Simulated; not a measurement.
Entries from a set of simulations; values are calculated unless marked as measured.

## Phonon-limited resistivity of VRe2 in the C11b ordering

Symmetry: I4/mmm, No. 139, tetragonal system. Conventional cell: a = 3.053 Å, b = 3.053 Å, c = 9.230 Å, α = 90.00°, β = 90.00°, γ = 90.00°. V has 8 Re at 2.62 Å nearest. Re has 4 V at 2.62 Å and 4 Re at 2.71 Å nearest. Farther neighbours are not listed.

```
method                                          : DFT PBE, scalar-relativistic, plane waves, PAW
program                                         : unnamed code
settings of one run                             : cutoff 420 eV, 8×8×8 k-mesh, Methfessel-Paxton occupations, smearing width 0.2 eV, 12×12×12 scattering mesh, 2×2×2 q-mesh
cost                                            : 8 runs, 35 min in all on 4 threads of Arm Neoverse V1, shared host (the runs of this entry)
notes                                           : The structure was built from a prototype and need not be the compound’s stable phase. This run has no spin polarisation, although V can carry a moment. The resistivity is not converged: the component that moves most changes by 16 % between the two finest meshes at 300 K. No spin–orbit coupling, which matters for Re. The structure is a hand-built model. The imaginary mode of the coarsest meshes is gone at the same wavevector on the finer ones. In the run quoted no mode is imaginary at the wavevectors of the 2×2×2 mesh; another run of the session found or stopped at an imaginary mode. [rest of the remark cut]
run                                             : PBE, q 2×2×2, k 8×8×8, scattering 12×12×12
coupling constant λ                             : 0.713
log mean phonon energy ħω_log                   : 18.6 meV
states at the Fermi level                       : 1.16 states/eV/spin/cell
resistivity at 300 K                            : 13.4, 13.4, 16.4 μΩ cm (xx, yy, zz)
Drude plasma energy                             : 7.50, 7.50, 7.00 eV (xx, yy, zz)
resistivity times mean free path                : 5.8, 5.8, 7.08 × 10⁻¹⁶ Ω m² (xx, yy, zz)
Hall coefficient at 300 K                       : 10, 10, 6.6 (field along x, y, z) × 10⁻¹¹ m³/C
change between its two finest scattering meshes : λ 2 %, resistivity at 300 K 16 %
time of that run                                : 3.7 min
```

On the last rung that gave a resistivity at the base settings (q 2×2×2, k 8×8×8, scattering 12×12×12), VRe2 in the C11b ordering has λ = 0.71 and a phonon-limited resistivity of 14.4 μΩ cm at 300 K. Twice the integral of α²F/ω over this curve gives λ = 0.71, half of it from below 17.1 meV.

[Logs are printed without paths, hosts, clocks, repeated set-up lines and the standing remarks that a program may print on its own settings, such as how far it seeks lower states.]

[Hosts, paths, dates, database ids (printed as entryN), source tags and the programs' standing remarks are cut or masked in the printed files.]
